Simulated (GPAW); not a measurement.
# TlCl (honeycomb monolayer): G0W0 with GPAW, start to end, part 2 of 2

Aim: the G0W0 gap of TlCl (honeycomb monolayer) on LDA, step by step.

GPAW 26.7.0; LDA and many-body steps on it, plane waves. Known limits of the many-body steps: not at the basis limit; no spin-orbit coupling.

So far. Step 4 (Bands along the symmetry lines): The gap is 3.220 eV, −0.064 eV from the run before at this level. Step 5 (Empty states on the mesh, 6×6×1 mesh, 254 bands): On this mesh the gap is 3.220 eV.

## 6. Screening and self-energy, 6×6×1 mesh, 113 bands, screening to 48 eV

G0W0 replaces the xc potential by the self-energy, built once from these orbitals. Only a window of levels is corrected, while the sums run over the empty bands that the input names.

This step: G0W0 on LDA, plane waves, PAW.

run.py reads:

```python
import json
import numpy as np
from gpaw.mpi import world
from gpaw.response.g0w0 import G0W0

gw = G0W0('full.gpw',
    filename='gw',
    kpts=[0, 4, 6],
    bands=(8, 12),
    ecut=48,
    nbands=113,
    truncation='2D',
    integrate_gamma='sphere',
    q0_correction=True,
    frequencies={'type': 'nonlinear', 'domega0': 0.15, 'omega2': 15.0},
    eta=0.1,
    nblocksmax=True)
gw.calculate()
res = {mode: {k: v for k, v in r.items() if k != 'sigma_eskwn'}
       for mode, r in gw.all_results.items()}

if world.rank == 0:
    with open('result.json', 'w') as f:
        json.dump(res, f, default=lambda x: x.tolist())
```

Started as:

```
mpirun -n 4 gpaw python run.py
```

Numbers of over 12 decimals in the logs are rounded to 6 here.

The log of the run:

```text
Using integrator: PointIntegrator
NonLinearFrequencyDescriptor(from 0.000 to 61.556 eV, 153 points)
Nonperiodic BCs:  [False False  True]
Using integrator: PointIntegrator
NonLinearFrequencyDescriptor(from 0.000 to 61.556 eV, 153 points)
Nonperiodic BCs:  [False False  True]
Applying analytical 2D correction to W:
    Evaluating Gamma point contribution to W on a 19x19x1 grid
  ___  _ _ _
 |   || | | |
 | | || | | |
 |__ ||_____|
 |___|

BZ k-points: Symmetries present (total): 6

  [... matrices ...]
36 k-points: 6 x 6 x 1 Monkhorst-Pack grid + [1/12,1/12,0.000000]
7 k-points in the irreducible part of the Brillouin zone
       k-points in crystal coordinates                weights
   0:     0.00000000    0.00000000    0.00000000          1/36
   1:     0.16666667    0.00000000    0.00000000          6/36
   2:     0.33333333   -0.16666667    0.00000000          6/36
   3:     0.33333333    0.00000000    0.00000000          6/36
   4:     0.33333333    0.33333333    0.00000000          2/36
   5:     0.50000000    0.33333333    0.00000000         12/36
   6:     0.50000000    0.50000000    0.00000000          3/36

Distributing spins, k-points and bands (1 x 3 x 4) over 1 process
Number of blocks: 4

Quasi particle states:
k-points (IBZ indices): [0, 4, 6]
Band range: (8, 12)
  [... matrices ...]
Computational parameters:
Plane wave cut-off: 48 eV
Number of bands: 113
Coulomb cutoff: 2D
Broadening: 0.1 eV

fxc modes: GW
Kernel: RPA
Using full-frequency real axis integration
Summing all q:

Calculating screened Coulomb potential
2D Coulomb truncation
NonLinearFrequencyDescriptor(from 0.000 to 61.556 eV, 153 points)
Removing empty qpoint cache files...

Calculating chi0 body with:
    Ground state adapter containing:
    Number of spins: 1
    Number of kpoints: 36
    Number of irreducible kpoints: 7
    Number of completely occupied states: 10
    Number of partially occupied states: 10
    Occupied states memory: 3.41796875 M / cpu

    Linear response parametrization:
    q_c: [1.3877787807814457e-17, 1.3877787807814457e-17, 0.0]
    Number of frequency points: 153
    Planewave cutoff: 48.0
    Number of bands: 113
    Number of planewaves: 109
    Broadening (eta): 0.1
    comm.size: 4
    kncomm.size: 1
    blockcomm.size: 4

    Memory estimate of potentially large arrays:
        chi0_wGG: 6.934330 M / cpu
Integrating chi0 body.

Symmetries of q_c:
    Direct symmetries (Uq -> q): 6
    Indirect symmetries (TUq -> q): 6
In total 12 allowed symmetries.

  [... matrices ...]
7 groups of equivalent kpoints. 80.555556% reduction.

Integral kind: spectral function
Integrating chi0 head and wings.

Symmetries of q_c:
    Direct symmetries (Uq -> q): 6
    Indirect symmetries (TUq -> q): 6
In total 12 allowed symmetries.

  [... matrices ...]
7 groups of equivalent kpoints. 80.555556% reduction.

Integral kind: spectral function wings

Calculating chi0 body with:
    Ground state adapter containing:
    Number of spins: 1
    Number of kpoints: 36
    Number of irreducible kpoints: 7
    Number of completely occupied states: 10
    Number of partially occupied states: 10
[... the further q-points ...]

Results:
f:      Occupation numbers
eps:     KS-eigenvalues [eV]
vxc:     KS vxc [eV]
exx:     Exact exchange [eV]
sigma:   Self-energies [eV]
dsigma:  Self-energy derivatives
Z:       Renormalization factors
qp:      QP-energies [eV]

k-point 0 (0): (0.000, 0.000, 0.000)                GW
band       f     eps     vxc     exx   sigma  dsigma       Z      qp
                                                                   GW
   8   1.000  -4.049 -17.390 -21.296   2.677  -0.350   0.741  -4.959
   9   1.000  -3.730 -15.081 -18.292   1.918  -0.323   0.756  -4.708
  10   0.000   0.296  -9.262  -5.498  -2.178  -0.195   0.837   1.624
  11   0.000   3.073  -2.925  -1.269  -1.302  -0.132   0.884   3.386

k-point 1 (4): (0.333, 0.333, 0.000)                GW
band       f     eps     vxc     exx   sigma  dsigma       Z      qp
                                                                   GW
   8   1.000  -4.917 -16.033 -20.132   2.734  -0.375   0.727  -5.910
   9   1.000  -3.354 -15.695 -18.031   1.285  -0.277   0.783  -4.176
  10   0.000   0.350 -11.090  -7.224  -2.099  -0.240   0.806   1.774
  11   0.000   1.425 -11.071  -6.922  -2.317  -0.240   0.807   2.902

k-point 2 (6): (0.500, 0.500, 0.000)                GW
band       f     eps     vxc     exx   sigma  dsigma       Z      qp
                                                                   GW
   8   1.000  -4.517 -16.724 -20.740   2.710  -0.349   0.741  -5.485
   9   1.000  -3.592 -15.370 -17.896   1.403  -0.308   0.765  -4.451
  10   0.000  -0.134 -11.175  -7.551  -1.938  -0.237   0.809   1.230
  11   0.000   2.383 -10.629  -6.296  -2.375  -0.258   0.795   3.939
```

It took 27 s on 4 MPI ranks of Intel Xeon Platinum 8488C (Sapphire Rapids), shared host; peak memory 1.5 GiB; 1.8 min of CPU time.

This step gave:

```
G0W0 gap on the points computed              : 5.407 eV
least direct G0W0 gap on the computed points : 5.681 eV
Z at the valence top                         : 0.7828
Z at the conduction bottom                   : 0.8087
starting gap on the mesh                     : 3.220 eV
k of the valence top                         : 0.3333, 0.3333, 0
k of the conduction bottom                   : 0.5, 0.5, 0
```

The gap on the mesh goes from 3.22 eV to 5.41 eV, a correction of +2.19 eV. The start differs from the 3.28 eV found before because the two sample other k points.

Limits: finite bands, cutoff and mesh; no spin-orbit coupling. v1 is the top filled band, c1 the lowest empty one. The levels before and after the correction (eV, zero at the valence-band top of each column):

```tsv
	conduction bottom	valence top
Kohn-Sham	3.22	0.00
G0W0	5.41	0.00
```

```tsv
	level	energy (eV)
Kohn-Sham	(0.333 0.333 0) v2	-1.563
Kohn-Sham	(0.333 0.333 0) v1	0.000
Kohn-Sham	(0.333 0.333 0) c1	3.703
Kohn-Sham	(0.333 0.333 0) c2	4.778
Kohn-Sham	(0.5 0.5 0) v2	-1.163
Kohn-Sham	(0.5 0.5 0) v1	-0.238
Kohn-Sham	(0.5 0.5 0) c1	3.220
Kohn-Sham	(0.5 0.5 0) c2	5.737
G0W0	(0.333 0.333 0) v2	-1.734
G0W0	(0.333 0.333 0) v1	0.000
G0W0	(0.333 0.333 0) c1	5.950
G0W0	(0.333 0.333 0) c2	7.078
G0W0	(0.5 0.5 0) v2	-1.309
G0W0	(0.5 0.5 0) v1	-0.274
G0W0	(0.5 0.5 0) c1	5.407
G0W0	(0.5 0.5 0) c2	8.115
```

## 7. Where the time went

Times are wall times on 4 MPI ranks of Intel Xeon Platinum 8488C (Sapphire Rapids), shared host, good to a factor of about two.

```tsv
step	time	share	memory (GiB)
relaxation	68 s	44 %	1.1
ground state	5.1 s	3 %	0.7
bands along the symmetry lines	6.9 s	4 %	0.78
empty states on the mesh	49 s	31 %	4.0
screening and self-energy	27 s	17 %	1.5
```

## 8. Results

| Quantity | Value |
| --- | --- |
| LDA gap | 3.22 eV, indirect |
| G0W0 gap on the mesh | 5.41 eV |
| GW settings | 6×6×1 mesh, 113 bands, screening to 48 eV, full frequency, Hilbert transform |
| known limits | not at the basis limit; no spin-orbit coupling |

G0W0 moves the gap on the mesh from 3.22 eV to 5.41 eV (+2.19 eV), with Z of 0.78 and 0.81 at the edges. Only 3 of the mesh's irreducible points were corrected, so a valley elsewhere could overtake. Bands and cutoff are finite, so the gap is not at the basis limit. The miss can reach some tenths of an eV and take either sign; the mesh is an error of its own. These stock PAW sets were not made for GW. In the G0W0 run levels were corrected at 3 k points alone, so a gap called «on the mesh» is the least over those, and an edge elsewhere would be missed. Where an edge is built on 6p states of lead, bismuth or thallium, scalar-relativistic gaps usually stand too wide, by a few tenths to over one eV. The many-body steps are scalar-relativistic: spin-orbit coupling is not in them.

[Paths, hosts, dates, memory and timing lines, banners, echoed tables and standing remarks are left out of the program output.]

[Logs are printed without paths, hosts, clocks, repeated set-up lines and the standing remarks that a program may print on its own settings, such as how far it seeks lower states.]

[Runs of the session that timed out or met a known fault of the program may be left out.]

[Hosts, paths, dates, database ids (printed as entryN), source tags and the programs' standing remarks are cut or masked in the printed files.]
